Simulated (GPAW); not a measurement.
K3RbCl4 (ordered alloy, started on the rocksalt lattice) (Pm-3m), treated twice.

The structure was built from a prototype and need not be the compound's stable phase.

It takes space group Pm-3m (No. 221, cubic). The conventional cell has a = 6.167 Å, b = 6.167 Å, c = 6.167 Å, α = 90.00°, β = 90.00°, γ = 90.00°. Nearest to K lie 6 Cl at 3.08 Å. Cl has 2 Rb at 3.08 Å and 4 K at 3.08 Å nearest. Nearest to Rb lie 6 Cl at 3.08 Å. Nearest to Cl lie 6 K at 3.08 Å. Farther neighbours and most contacts between anions are not listed.

```xyz
8
Lattice="6.1673 0.0000 0.0000 0.0000 6.1673 0.0000 0.0000 0.0000 6.1673" Properties=species:S:1:pos:R:3 pbc="T T T"
K     3.0836    0.0000    0.0000
Cl    0.0000    3.0836    3.0836
K     0.0000    3.0836    0.0000
Cl    3.0836    0.0000    3.0836
K     0.0000    0.0000    3.0836
Cl    3.0836    3.0836    0.0000
Rb    3.0836    3.0836    3.0836
Cl    0.0000    0.0000    0.0000
```

The structure was relaxed with LDA. The structure type comes from a generator and need not be one that this composition takes. The runs that relaxed it are not among those shown.

The first (GPAW, G0W0 on LDA, PAW, 2×2×2 mesh, 177 bands, screening to 48 eV, Godby-Needs plasmon pole) moved the gap on the mesh from 4.96 eV to 7.66 eV.

What gap does the second give (GPAW, G0W0 on LDA, PAW, 2×2×2 mesh, 177 bands, screening to 48 eV, full frequency, Hilbert transform)?

7.65 eV, that is −0.002 eV from the first. These two treatments agree here; that need not hold for other pole counts or grids.

These stock PAW sets were not made for GW.

In the G0W0 run levels were corrected at 1 k point alone, so a gap called «on the mesh» is the least over those, and an edge elsewhere would be missed.

Measured cost of this study's runs, whether or not they are used above (GPAW, LDA, K3RbCl4, 8 atoms, cutoff 450 eV), all on 4 MPI ranks of Arm Neoverse V1, shared host:

| run | k-mesh | bands | screening cutoff | frequencies | wall time |
| --- | --- | --- | --- | --- | --- |
| SCF | 4×4×4 | – | – | – | 34 s |
| states at fixed density | 2×2×2 | 391 | – | – | 2 min |
| G0W0 | 2×2×2 | 177 | 48 eV | plasmon pole | 19 s |
| G0W0 | 2×2×2 | 177 | 48 eV | full frequency | 55 s |

Each time is that of one step. Some steps read the files of earlier runs, which need not all be listed here.

[Paths, hosts, dates, memory and timing lines, banners, echoed tables and standing remarks are left out of the program output.]

[Logs are printed without paths, hosts, clocks, repeated set-up lines and the standing remarks that a program may print on its own settings, such as how far it seeks lower states.]

[Runs of the session that timed out or met a known fault of the program may be left out.]

[Hosts, paths, dates, database ids (printed as entryN), source tags and the programs' standing remarks are cut or masked in the printed files.]
